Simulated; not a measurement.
Records of electronic-structure calculations.

## Random rock-salt alloy of LiF and LiH (64 atoms) in motion

The cell holds 64 atoms: 32 Li, 28 H and 4 F. Its edges and angles: a = 8.152 Å, b = 8.152 Å, c = 8.152 Å, α = 90.0°, β = 90.0°, γ = 90.0°. It derives from LiF (rock-salt) and LiH, repeated 2×2×2. rock-salt LiF, 2 x 2 x 2 conventional cells, 28 of 32 F sites given to H at random (x = 0.875), lattice by Vegard's rule (a = 4.076 A); not relaxed, displaced by a Gaussian of 0.02 A.

```yaml
method: Kohn-Sham DFT, PBE, PAW (set soft_2), plane waves
program: unnamed code
settings_of_one_run: cutoff 420 eV, 1×1×1 k-mesh, Gaussian occupations, smearing width 0.025 eV
cost: 2 runs, 4.6 min in all on 4 threads of AMD EPYC 9R45, shared host (the runs of this entry)
notes: One k-point samples the zone, so gaps and level spacings can miss the band edges. The run spans 0.20 ps, too short for its means to be equilibrium values. The pressure of a single frame lacks the kinetic term, about 0.32 GPa here. The host structure and its lattice constant were typed by rule, without a check against the phase diagram.
mean_temperature_second_half: 197.3 K
temperature_swing_second_half: 20.33 K
mean_pressure_second_half: 0.792 GPa
slope_of_the_conserved_energy_against_time_by_least_squares: 0.0262 meV/atom/ps
free_energy_per_atom: -160.3032 eV/atom
density: 1 g/cm³
pressure: 0.4326 GPa
r_m_s_force_component: 0.2357 eV/Å
spacing_of_highest_filled_and_lowest_empty_level: 3.366 eV
wall_time_of_the_2_dft_runs: 4.6 min
```

Over the second half of 200 fs the temperature averages 197 K with swings of 20 K r.m.s. The conserved energy stays within 0.024 meV/atom, peak to peak. The mean temperature of 197 K lies well off the 300 K of the input, so the thermostat hasn't yet brought the run to equilibrium.

[Logs are printed without paths, hosts, clocks, repeated set-up lines and the standing remarks that a program may print on its own settings, such as how far it seeks lower states.]

[Hosts, paths, dates, database ids (printed as entryN), source tags and the programs' standing remarks are cut or masked in the printed files.]
